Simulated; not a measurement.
# What other settings do to the phonons of PbO2 monolayer (2H), part 2 of 2

Wanted: the effect of changed and faulty phonon settings on PbO2 monolayer (2H).

DFT PBEsol, scalar-relativistic, plane waves, PAW.

So far, highest frequency on the path or at a solved wavevector (cm⁻¹): step 3 (response at finite wavevector) 551.

### 5. Test: shifted k mesh

The change under test: shifted k mesh. A shifted mesh samples other points and can lower the symmetry. Against the base run the input also has a 2×2×1 q mesh.

Contents of input.yaml:

```yaml
crystal:
  lattice:
    - [3.2233501494, 0.0, 0.0]
    - [-1.6116750747, 2.7915031147, 0.0]
    - [0.0, 0.0, 28.7]
  atoms:
    - { symbol: Pb, position: [0.3333333333, 0.6666666667, 0.3484320557] }
    - { symbol: O, position: [0.6666666667, 0.3333333333, 0.3929794346] }
    - { symbol: O, position: [0.6666666667, 0.3333333333, 0.3038846769] }
  periodic: [true, true, false]
kpoints:
  mp_grid: { grid: [18, 18, 1], shift: [0.5, 0.5, 0.5] }
hamiltonian:
  xc: pbesol
scf:
  occupations: { method: methfessel_paxton, width: 0.15 }
output:
  eigenvalues: true
phonons:
  method: dfpt
  qmesh: [2, 2, 1]
  temperatures: { t_max: 1000, t_step: 50 }
  qpath:
    path:
      - [0.0, 0.0, 0.0]
      - [0.5, 0.0, 0.0]
      - [0.33333333, 0.33333333, 0.0]
      - [0.0, 0.0, 0.0]
    npoints: 10
```

On the command line:

```bash
> dft run input.yaml --threads 8 --pin off --max-ram 14336MiB --backend cpu --events-out ev --progress --plain --runs-dir out
```

Numbers of over 12 decimals in the logs are rounded to 6 here.

Output:

```text
Warning: crystal.symmetry: narrowed to the stabiliser of the k-point mesh — unitary ops 12 → 4; excluded 8 operations that carry a point of the 18×18×1 mesh (shift [0.5, 0.5, 0.5]) off the mesh (the run samples exactly the mesh kpoints.mp_grid names, as under crystal.symmetry.detect: false, and its converged state has the mesh's symmetry, not the crystal's; ε∞, the Born charges and the force constants of a linear response (`dielectric:` by the response, `phonons.method: dfpt`) are averaged over those of the crystal's operations that the state keeps within a tolerance, where `mesh_tensors`, `unaveraged_element` or `gamma_mean_max_change_ev_ang2` stands beside them; [rest of the remark cut]
Warning: crystal.symmetry: narrowed to the stabiliser of the run's FFT grids — unitary ops 4 → 2. A phonons.method: dfpt run fills in the rows of the dynamical matrix that it does not solve by its symmetry operations, which is exact only for operations that map its FFT grids onto themselves: filled in by any other, the frequencies could depend on the order in which like atoms are typed, or, by more than the grids' own error, on where the crystal sits among the grids' points. Excluded: 2 operations. The run can therefore solve more perturbations, solve them on more k-points, or both, and cost more. [rest of the remark cut]
Engine: dft, aarch64-unknown-linux-gnu
Pseudopotentials: kind: paw
Pseudopotential: Pb, paw, valence charge 14, recommended cutoff 420 eV (normal), Pb.paw
Pseudopotential: O, paw, valence charge 6, recommended cutoff 420 eV (normal), O.paw
Functional definition: PBEsol
  exchange = pbesol_x
  correlation = pbesol_c
Crystal: 3 atoms, lattice volume = 258.242 Å³
Basis set: ecut = 420 eV, 5135 PW (Γ), exchange–correlation on 48×48×384 points (8 copies of the dense FFT grid, shifted against one another)
Bands: 17, of which v1, the nominal top of the filled ones, is band 13 counted from 1 (12 counted from 0)
Symmetry: 4 space group operations
k-points: 90 of 324 (irreducible under 2 space group operations, time reversal used)
Non-local potential: Pb, projectors of the file, l = 0: 2, l = 1: 2, l = 2: 2, l = 3: 2
Non-local potential: O, projectors of the file, l = 0: 2, l = 1: 2, l = 2: 1
PAW form: soft (Blöchl's): semilocal exchange-correlation on the pseudo side does not see the compensation charge
PAW frozen core: Pb, regenerated for the run's functional, and the local potential with it (the file was generated under x = pbe(κ = 0.804, μ = 0.219515), c = pbe(β = 0.066725))
PAW frozen core: O, regenerated for the run's functional, and the local potential with it (the file was generated under x = pbe(κ = 0.804, μ = 0.219515), c = pbe(β = 0.066725))
PAW one-centre angular grid: Pb, 590 points (default); XC on 64 Gauss nodes
PAW one-centre angular grid: O, 110 points (default); XC on 64 Gauss nodes
Initial density: superposition of atomic densities (neutral atoms: chi_scale 0, normalization atom), corrected by the library's trained network
Initial wavefunctions: pseudopotential atomic-orbital guess
Functional: x = pbesol(κ = 0.804, μ = 0.123457), c = pbesol(β = 0.046)
SCF iter   1: F=—  HF=-12872.705121 eV  |F-HF|=—  |Δ(HF+E_count)|=         —  Δρ=6.64e-3  dr2=8.47e-2  ethr=1.77e-3  ⟨swp⟩=13.2  Hψ=15570  notcnv=0
preconditioner: auto → LDOS  [metal: Δε(μ)=0.088 eV  Ē_g=16.041 eV  σ=0.150 eV  W_gap=0.44  n_scr=16 (ndim 8)  ℏωp=11.8 eV  f_vac=0.809  D(μ)=1.44/eV (n_scr^D=8)  β→1.0]
SCF iter   2: F=—  HF=-12872.694927 eV  |F-HF|=—  |Δ(HF+E_count)|=   1.02e-2  S|Δr|=    0.00e0  Δρ=6.19e-3  dr2=7.39e-2  ethr=3.26e-4  ⟨swp⟩=3.3  Hψ=4555  notcnv=0
SCF iter   3: F=—  HF=-12872.682866 eV  |F-HF|=—  |Δ(HF+E_count)|=   1.21e-2  S|Δr|=    0.00e0  Δρ=5.28e-4  dr2=7.35e-4  ethr=2.84e-4  ⟨swp⟩=3.2  Hψ=3588  notcnv=0
SCF iter   4: F=—  HF=-12872.683083 eV  |F-HF|=—  |Δ(HF+E_count)|=   2.17e-4  S|Δr|=    0.00e0  Δρ=2.02e-4  dr2=7.02e-5  ethr=2.83e-6  ⟨swp⟩=3.6  Hψ=4020  notcnv=0
SCF iter   5: F=—  HF=-12872.683161 eV  |F-HF|=—  |Δ(HF+E_count)|=   7.78e-5  S|Δr|=    0.00e0  Δρ=6.20e-5  dr2=7.15e-6  ethr=2.70e-7  ⟨swp⟩=3.3  Hψ=3396  notcnv=0
SCF iter   6: F=—  HF=-12872.683179 eV  |F-HF|=—  |Δ(HF+E_count)|=   1.76e-5  S|Δr|=    0.00e0  Δρ=1.29e-5  dr2=2.25e-7  ethr=2.75e-8  ⟨swp⟩=3.8  Hψ=3535  notcnv=0
SCF iter   7: F=—  HF=-12872.683179 eV  |F-HF|=—  |Δ(HF+E_count)|=   8.31e-7  S|Δr|=    0.00e0  Δρ=2.51e-6  dr2=1.36e-8  ethr=8.67e-10  ⟨swp⟩=3.3  Hψ=3557  notcnv=0
SCF iter   8: F=—  HF=-12872.683180 eV  |F-HF|=—  |Δ(HF+E_count)|=   7.47e-8  S|Δr|=    0.00e0  Δρ=3.94e-7  dr2=3.21e-10  ethr=5.23e-11  ⟨swp⟩=3.5  Hψ=3618  notcnv=0
SCF iter   9: F=-12872.683180 eV  HF=-12872.683180 eV  |F-HF|=5.28e-10  |Δ(HF+E_count)|=   2.15e-8  S|Δr|=    0.00e0  Δρ=4.27e-8  dr2=6.29e-12  ethr=1.00e-12  ⟨swp⟩=16.5  Hψ=17773  notcnv=0
the search or the solves at the SCF's close seem to have found levels that the self-consistency loop had missed (the run counts 1). By its estimate they hold under 1e-12 electrons; where the run keeps them, the occupations were computed again with them
SCF 1 converged in 9 iterations: F = -12872.683180 eV  dr2 = 6.29e-12
[...]
NSCF: frozen V_eff on 90 k-points
NSCF: frozen V_eff on 162 k-points
DFPT response loops at q = (0, 0, 0) (fractional): preconditioner auto → none (partly filled bands, converged f_vac=0.808); β = 0.50; Broyden in place of MSR1
```

Run time: 73 s. Hardware: 8 threads of Arm Neoverse V1, shared host; peak memory 1.9 GiB.

The run was cut off at the time limit after its SCF cycle had converged; no result of it is taken.

The program's message: “Warning: rende”

### 6. Test: symmetry off

The change under test: symmetry off. The result should not change, only the cost. Against the base run the input also has no q mesh.

Contents of input.yaml:

```yaml
crystal:
  lattice:
    - [3.2233501494, 0.0, 0.0]
    - [-1.6116750747, 2.7915031147, 0.0]
    - [0.0, 0.0, 28.7]
  atoms:
    - { symbol: Pb, position: [0.3333333333, 0.6666666667, 0.3484320557] }
    - { symbol: O, position: [0.6666666667, 0.3333333333, 0.3929794346] }
    - { symbol: O, position: [0.6666666667, 0.3333333333, 0.3038846769] }
  symmetry: { detect: false }
  periodic: [true, true, false]
kpoints:
  mp_grid: { grid: [18, 18, 1] }
hamiltonian:
  xc: pbesol
scf:
  occupations: { method: methfessel_paxton, width: 0.15 }
output:
  eigenvalues: true
phonons:
  method: dfpt
```

Output:

```text
[...]
Crystal: 3 atoms, lattice volume = 258.242 Å³
Basis set: ecut = 420 eV, 5135 PW (Γ), exchange–correlation on 48×48×384 points (8 copies of the dense FFT grid, shifted against one another)
Bands: 17, of which v1, the nominal top of the filled ones, is band 13 counted from 1 (12 counted from 0)
Symmetry: 1 space group operations
k-points: 164 of 324 (time reversal used)
[...]
SCF iter   1: F=—  HF=-12872.705588 eV  |F-HF|=—  |Δ(HF+E_count)|=         —  Δρ=6.67e-3  dr2=8.51e-2  ethr=1.77e-3  ⟨swp⟩=12.8  Hψ=28573  notcnv=0
[...]
SCF iter  12: F=-12872.683201 eV  HF=-12872.683201 eV  |F-HF|=9.64e-11  |Δ(HF+E_count)|=   4.23e-9  S|Δr|=    0.00e0  Δρ=2.00e-8  dr2=2.80e-12  ethr=1.00e-12  ⟨swp⟩=18.4  Hψ=25499  notcnv=0
SCF 1 converged in 12 iterations: F = -12872.683201 eV  dr2 = 2.80e-12
[...]
SCF converged after 12 iterations
[...]
Free energy (F): -12872.683201 eV
[...]
Internal energy: -12872.689258 eV  (E = F + TS)
E sigma→0 (E₀):  -12872.684715 eV
Entropy (-TS):   0.006058 eV (2.019 meV/atom)
Fermi energy:    -8.326214 eV
[...]
--- Band table (eV; the first three rows and the last of 164) ---
  k-point 0: bands = [... 9 lower, -9.4631, -9.1144, -9.1144, -9.0481, -8.3270, -3.0853, -0.2951, -0.0660]
  k-point 1: bands = [... 9 lower, -9.5031, -9.2315, -9.1127, -9.0196, -8.1435, -2.9402, -0.2443, -0.0075]
  k-point 2: bands = [... 9 lower, -9.6178, -9.5175, -9.1084, -8.9670, -7.7644, -2.5434, -0.1060, 0.1677]
  k-point 163: bands = [... 9 lower, -11.5155, -10.7546, -9.0695, -8.4531, -6.1895, -3.8573, 0.6455, 1.6903]
[...]
k mesh reduced under 1 symmetry operation, with k and −k counted as one. Each operation leaves every solved perturbation unchanged. A smaller set is not used because the run's symmetry group and k mesh have no further operation
  ASR residual: 5.755e-5 → 0.000e0 eV/Å²; symmetrization residual: 2.419e-5 eV/Å²
  ASR residual per site (eV/Å²): 4.84e-5 2.92e-5 5.75e-5
  Γ frequencies (cm⁻¹): -69.39 -69.39 0.00 0.00 0.00 286.31 286.31 432.68 550.93
[...]
```

The job ended after 2.1 min (8 threads; peak memory 2.5 GiB).

Numbers from this step:

```yaml
sum_rule_residual_before_enforcement: 5.75e-5 eV/Å²
```

Patterns of degenerate modes are one choice out of their space. The modes at Γ (shares of kinetic energy by element, %) (negative means imaginary):

```tsv
mode	frequency (cm⁻¹)	symmetry	Pb %	O %
1	-69.4	E''	0	100
2	-69.4	E''	0	100
3	0.0	acoustic	87	13
4	0.0	acoustic	87	13
5	0.0	acoustic	87	13
6	286.3	E'	13	87
7	286.3	E'	13	87
8	432.7	A2''	13	87
9	550.9	A1'	0	100
```

With symmetry off the modes at Γ move by less than 0.1 cm⁻¹.

### 7. What came out

```
highest optical mode at the zone centre (no LO-TO term), base         : 551 cm⁻¹
lowest optical zone-centre mode, base                                 : -69.4 cm⁻¹
highest optical mode at the zone centre (no LO-TO term), symmetry off : 551 cm⁻¹
lowest optical zone-centre mode, symmetry off                         : -69.4 cm⁻¹
```

Of the tests that ran, the largest move (15.0 cm⁻¹) comes with looser force threshold. With finite displacements and looser force threshold in place of linear response, the modes at Γ move by up to 15.0 cm⁻¹, and the result is not to be trusted. With shifted k mesh the run was stopped at its time limit after 73 s, which says nothing on the setting. With symmetry off the modes at Γ move by less than 0.1 cm⁻¹. The base run itself has imaginary modes: it ran to its end, but the structure is not a minimum. With no gap, or one that is small against the smearing, the frequencies hang on the k mesh and the smearing, most of all near Kohn anomalies. In a sheet or slab the interpolated bending branch near Γ is rough, since the rotational sum rule isn't imposed. A semilocal functional can close a gap that the real compound would have, so the metallic treatment may be an artefact of the level. Spin-orbit coupling is left out, which can matter for the heavy elements here. A phonon run warned that its eigensolver left some bands unconverged in a pass. The starting cell was built on a prototype and not taken from a measurement. These are harmonic frequencies at zero temperature: anharmonic shifts, linewidths and thermal expansion are left out.

[Logs are printed without paths, hosts, clocks, repeated set-up lines and the standing remarks that a program may print on its own settings, such as how far it seeks lower states.]

[Hosts, paths, dates, database ids (printed as entryN), source tags and the programs' standing remarks are cut or masked in the printed files.]
